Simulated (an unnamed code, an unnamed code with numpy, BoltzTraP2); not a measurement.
# Band extrema and thermoelectric coefficients of CaTlH3 (invented, perovskite type), part 2 of 3

Wanted: the gap, valleys, effective masses and constant-relaxation-time transport of CaTlH3 (invented, perovskite type).

unnamed code; DFT PBEsol, scalar-relativistic, plane waves, PAW.

So far, gap on the ground-state mesh (eV): step 2 (a first look on a coarse mesh) 1.30; step 3 (relaxing cell and atoms, k-mesh 6×6×6, smearing width 0.02 eV) 0.184; step 4 (relaxing cell and atoms, k-mesh 8×8×8, smearing width 0.01 eV) 0.185; step 7 (k-mesh 8×8×8, smearing width 0.01 eV, other band count) 0.185.

**8. Boltzmann transport at constant relaxation time**

The bands are interpolated by star functions and summed on a fine mesh. With rigid bands and one relaxation time τ, the Seebeck coefficient is free of τ and the conductivities scale with it.

This step: DFT PBEsol, scalar-relativistic, plane waves, PAW (unnamed code with numpy post-processing).

This step gave:

| Property | Result |
| --- | --- |
| hole density-of-states mass at 300 K | 0.799 m_e, all valleys |
| electron density-of-states mass at 300 K | 0.562 m_e, all valleys; rough where light |
| gap used | 0.1847 eV |

Rigid bands, constant relaxation time; rows that the mesh does not resolve are left out; x, y and z agree. Transport, by row, the first 40 of 48 rows:

```
T (K)  doping (cm^-3, + holes)  mu - E_VBM (eV)  S x (uV/K)  sigma/tau x (1/(Ω m s))  kappa_e/tau x (W/(m K s))  S² sigma/tau x (W/(m K² s))  R_H, B along z (cm³/C)  Lorenz number (1e-8 V²/K²)  conductivity mass (m_e)  minority/majority carriers  mean S with tau ~ 1/DOS (uV/K)
  300                 -1.00e21            0.614       -25.8                  7.51e19                    5.44e14                      4.99e10                -0.00566                        2.41                    0.375                    8.70e-13                             -14
  300                 -3.00e20           0.3983       -52.6                  2.58e19                    1.78e14                      7.15e10                 -0.0188                         2.3                    0.327                     1.20e-8                           -30.8
  300                 -1.00e20            0.294      -104.8                  8.82e18                    5.77e13                      9.68e10                 -0.0613                        2.18                     0.32                     2.10e-6                           -68.9
  300                 -3.00e19           0.2305      -170.4                  2.77e18                    1.85e13                      8.04e10                  -0.216                        2.23                    0.305                     8.00e-5                          -103.1
  300                 -1.00e19           0.1902        -244                  9.64e17                    6.62e12                      5.74e10                  -0.655                        2.29                    0.293                      0.0011                          -168.9
  300                 -3.00e18           0.1547      -327.2                  3.02e17                    3.08e12                      3.24e10                    -2.1                         3.4                    0.284                       0.015                          -253.3
  300                 -1.00e18           0.1277      -338.4                  1.21e17                    3.74e12                      1.39e10                   -4.66                        10.3                        -                        0.11                            -292
  300                 -1.00e17           0.1026      -113.9                  6.83e16                    5.76e12                       8.86e8                    -3.6                        28.1                        -                        0.77                          -165.5
  300                  1.00e17           0.0958        -1.8                  6.59e16                    5.94e12                       213000                   -1.61                        30.1                        -                        0.77                           -81.4
  300                  1.00e18           0.0709       312.9                  9.70e16                    4.29e12                       9.49e9                    3.18                        14.7                        -                        0.11                           228.5
  300                  3.00e18           0.0443         347                  2.32e17                    2.81e12                      2.79e10                    1.86                        4.05                    0.371                       0.015                           292.6
  300                  1.00e19             0.01       266.7                  7.46e17                    4.62e12                      5.30e10                   0.605                        2.07                    0.378                      0.0012                           220.7
  300                  3.00e19          -0.0281       181.8                  2.22e18                    1.31e13                      7.33e10                   0.203                        1.97                    0.381                     9.40e-5                           139.8
  300                  1.00e20          -0.0908       101.6                  7.23e18                    4.60e13                      7.46e10                  0.0608                        2.12                     0.39                     2.50e-6                            67.9
  300                  3.00e20          -0.1939        53.5                  2.03e19                    1.41e14                      5.80e10                  0.0202                        2.32                    0.417                     1.50e-8                            29.2
  300                  1.00e21          -0.4031        27.3                  5.81e19                    4.22e14                      4.32e10                 0.00594                        2.42                    0.485                    1.40e-12                             7.9
  600                 -1.00e21           0.6086       -52.3                  7.48e19                    1.05e15                      2.05e11                -0.00561                        2.34                    0.377                     4.00e-7                           -29.5
  600                 -3.00e20           0.3863      -100.8                  2.52e19                    3.23e14                      2.55e11                 -0.0188                        2.14                    0.336                     9.90e-5                           -63.8
  600                 -1.00e20           0.2703      -169.5                  8.74e18                    1.13e14                      2.51e11                 -0.0589                        2.15                    0.323                      0.0028                          -119.2
  600                 -3.00e19           0.1871      -231.1                  2.88e18                    6.92e13                      1.54e11                  -0.177                           4                        -                       0.044                          -169.9
  600                 -1.00e19           0.1373      -191.9                  1.47e18                    9.21e13                      5.42e10                   -0.26                        10.4                        -                        0.26                          -151.9
  600                 -3.00e18           0.1124       -99.8                  1.19e18                    1.08e14                      1.18e10                  -0.183                        15.2                        -                        0.65                             -90
  600                 -1.00e18           0.1048       -61.4                  1.15e18                    1.11e14                       4.32e9                  -0.133                        16.1                        -                        0.87                           -62.6
  600                 -1.00e17           0.1013         -43                  1.14e18                    1.12e14                       2.10e9                  -0.108                        16.4                        -                        0.99                           -49.1
  600                  1.00e17           0.1005       -38.8                  1.14e18                    1.12e14                       1.71e9                  -0.102                        16.4                        -                        0.99                           -46.1
  600                  1.00e18           0.0971         -20                  1.13e18                    1.12e14                       4.51e8                 -0.0746                        16.5                        -                        0.87                           -32.1
  600                  3.00e18           0.0895        21.7                  1.13e18                    1.12e14                       5.32e8                 -0.0134                        16.4                        -                        0.66                            -0.6
  600                  1.00e19           0.0647       138.4                  1.29e18                    1.00e14                      2.47e10                   0.143                        12.9                        -                        0.26                            93.5
  600                  3.00e19           0.0154       219.1                  2.35e18                    7.01e13                      1.13e11                   0.161                        4.96                        -                       0.045                           166.3
  600                  1.00e20          -0.0668         168                  7.00e18                    9.32e13                      1.98e11                  0.0599                        2.22                    0.404                      0.0029                           121.2
  600                  3.00e20          -0.1811       101.5                  1.98e19                    2.56e14                      2.03e11                  0.0202                        2.16                    0.428                     1.10e-4                            61.2
  600                  1.00e21          -0.3943        54.4                  5.74e19                    8.11e14                      1.70e11                 0.00596                        2.36                    0.491                     5.10e-7                            17.8
  900                 -1.00e21           0.5992       -76.5                  7.43e19                    1.49e15                      4.34e11                -0.00559                        2.23                    0.379                     4.40e-5                           -45.8
  900                 -3.00e20           0.3654      -138.3                  2.46e19                    4.82e14                      4.70e11                 -0.0187                        2.18                    0.345                      0.0029                           -92.4
  900                 -1.00e20           0.2357      -191.8                  9.14e18                    2.91e14                      3.36e11                 -0.0503                        3.53                        -                       0.045                          -138.2
  900                 -3.00e19           0.1513        -153                  4.62e18                    3.76e14                      1.08e11                 -0.0701                        9.04                        -                        0.31                          -115.7
  900                 -1.00e19           0.1189       -85.2                  3.92e18                    4.23e14                      2.84e10                 -0.0485                          12                        -                        0.67                           -69.7
  900                 -3.00e18           0.1069       -52.7                  3.80e18                    4.33e14                      1.06e10                 -0.0342                        12.7                        -                        0.88                           -47.3
  900                 -1.00e18           0.1035       -42.9                  3.77e18                    4.35e14                       6.96e9                 -0.0297                        12.8                        -                        0.96                           -40.5
  900                 -1.00e17            0.102       -38.5                  3.76e18                    4.36e14                       5.57e9                 -0.0276                        12.9                        -                           1                           -37.4
```

Mean of the diagonal. The Seebeck coefficient by p-type doping:

```
p-type doping (cm^-3)  300 K (μV/K)  600 K (μV/K)  900 K (μV/K)
               1.0e17          -1.8         -38.8         -37.5
               1.0e18           313           -20           -33
               3.0e18           347          21.7           -23
               1.0e19           267           138          12.1
               3.0e19           182           219          97.4
               1.0e20           102           168           179
               3.0e20          53.5           102           139
               1.0e21          27.3          54.4          80.3
```

The density of states has structure finer than the step of the table below, so its rows give means over 0.1 eV, whole bins alone (the curve runs from -1.5 to 1.68 eV). Peaks (eV: height): -1.40: 4.26, -1.16: 2.18.

Table of density of states by energy, zero at the valence-band maximum; means over each step:

```
energy (eV)  density of states (states/eV/cell)
       -1.4                                3.63
       -1.3                                2.70
       -1.2                                1.91
       -1.1                                1.46
       -1.0                                1.19
       -0.9                                1.04
       -0.8                               0.944
       -0.7                               0.776
       -0.6                               0.584
       -0.5                               0.451
       -0.4                               0.345
       -0.3                               0.268
       -0.2                               0.195
       -0.1                               0.125
        0.0                              0.0291
        0.1                                   0
        0.2                              0.0259
        0.3                               0.128
        0.4                               0.184
        0.5                               0.260
        0.6                               0.321
        0.7                               0.360
        0.8                               0.406
        0.9                               0.448
        1.0                               0.488
        1.1                               0.545
        1.2                               0.597
        1.3                               0.663
        1.4                               0.717
        1.5                               0.774
        1.6                               0.832
```

The hot, lightly doped rows show conduction by both carriers. Its onset is set by the gap, which a semilocal level does not get right.

Settings: bands on 12×12×12 points, 599 star functions (5 a point), sums on 77×77×77; no shift of the gap.

**9. BoltzTraP2**

A public code on the same bands checks the own sums.

This step: DFT PBEsol, scalar-relativistic, plane waves, PAW; rigid bands, constant relaxation time (BoltzTraP2 26.3.1).

Command:

```sh
> btp2 -vv -n 4 interpolate -m 8 -e -0.1 -E 0.1 boltztrap.boltztrap
> btp2 -vv -n 4 integrate interpolation.bt2 250:800:250
```

It took 5 s on 4 threads of Intel Xeon Platinum 8375C at 2.90GHz (Ice Lake), shared host; peak memory 0.61 GiB; 5.6 s of CPU time.

(Continued in part 3 of 3.)

[Launcher and loader lines and one remark on files are left out of these logs.]

[Logs are printed without paths, hosts, clocks, repeated set-up lines and the standing remarks that a program may print on its own settings, such as how far it seeks lower states.]

[Hosts, paths, dates, database ids (printed as entryN), source tags and the programs' standing remarks are cut or masked in the printed files.]
